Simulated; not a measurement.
**What do other settings change for C(111) slab, H on the bottom face (117 atoms)?**

The cell holds 117 atoms: 108 C and 9 H. Its edges and angles: a = 7.567 Å, b = 7.567 Å, c = 23.902 Å, α = 90.0°, β = 90.0°, γ = 120.0°. It derives from C (diamond-structure). Diamond-structure C (a = 3.567 Å), (111) slab of 12 atomic planes, 3 x 3 surface cells, H on the broken bonds of the bottom face, 12 Å of vacuum; displaced by a Gaussian of 0.02 Å. Regions: slab, 108 atoms (108 C); hydrogen, 9 atoms (9 H). Vacuum lies along c.

Geometry: as in the input.

Reference run: Kohn-Sham DFT, PBE+D3(BJ), PAW (set soft_2), plane waves, cutoff 420 eV, k-mesh 2×2×1, gaussian smearing of 0.025 eV.

| Item | Value |
| --- | --- |
| r.m.s. force component | 1.271 eV/Å |
| spacing of highest filled and lowest empty level | 0.009 eV |
| SCF cycles | 28 |
| time | 26 s on 8 threads of AMD EPYC 9R45, shared host |

Variants, in no order:
A. isolated slab (cell lengthened by the program)
B. functional revPBE+D3(BJ)
C. own harder PAW set (820 eV)

Q: Order the variants from the smallest to the largest r.m.s. change of the forces.

C, A, B.

```tsv
variant	Δ force, r.m.s. (meV/Å)	share of r.m.s. force (%)
C. own harder PAW set (820 eV)	1.3	0.102
A. isolated slab (cell lengthened by the program)	14.5	1.14
B. functional revPBE+D3(BJ)	25.1	1.98
```

The slab bears a dipole and has periodic images along its normal, so a spurious field crosses the vacuum. The main run has no spin polarisation, so any moments at edges, vacancies or dangling bonds can't form in it. The electron count is odd and the run has no spin polarisation.

[Logs are printed without paths, hosts, clocks, repeated set-up lines and the standing remarks that a program may print on its own settings, such as how far it seeks lower states.]

[Hosts, paths, dates, database ids (printed as entryN), source tags and the programs' standing remarks are cut or masked in the printed files.]
